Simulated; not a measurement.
## Simulated STM of Pb(331)

The cell holds 8 atoms: 8 Pb. Cell: a = 3.500 Å, b = 7.827 Å, c = 24.949 Å, α = 90.0°, β = 90.0°, γ = 102.9°. Vacuum lies along c.

* method: plane-wave DFT, PBEsol, built-in PAW; Tersoff-Hamann images (and 4 further levels or steps)
* program: unnamed code
* settings of one run: cutoff 420 eV, 18×8×1 k-mesh, Fermi-Dirac occupations, smearing width 0.05 eV, surface Pb(331), biases (-0.3, -1, -2, 0.3, 1, 2) V, heights (3.5) Å, PAW set soft 2
* cost: 7 runs, 44 min in all on 4 threads of Arm Neoverse V1, shared host (the runs of this entry)
* notes: The program’s warnings: xc potential rough in thin density. The in-plane cell was held at the value typed in, not relaxed. Spin-orbit coupling is left out, which matters for the bands of elements this heavy.
* work function: 3.89 eV
* filled states, sample bias -0.3 V, setpoint the mean density at 3.5 Å: corrugation 1.6 Å, highest over Pb
* filled states, sample bias -1 V, setpoint the mean density at 3.5 Å: corrugation 1.3 Å, highest over Pb
* filled states, sample bias -2 V, setpoint the mean density at 3.5 Å: corrugation 1.2 Å, highest over Pb
* empty states, sample bias +0.3 V, setpoint the mean density at 3.5 Å: corrugation 1.4 Å, highest over Pb
* empty states, sample bias +1 V, setpoint the mean density at 3.5 Å: corrugation 1.2 Å, highest over Pb
* empty states, sample bias +2 V, setpoint the mean density at 3.5 Å: corrugation 1.3 Å, highest over Pb

The bright spots lie over Pb in the filled states and over Pb in the empty states, with corrugations from 1.2 to 1.6 Å. Between 3 and 5 Å the density falls as exp(−2κz) with κ from 0.85 to 1.13 Å⁻¹, so the current drops by a factor of 5.5 to 9.6 per ångström.

[Hosts, paths, dates, database ids (printed as entryN), source tags and the programs' standing remarks are cut or masked in the printed files.]
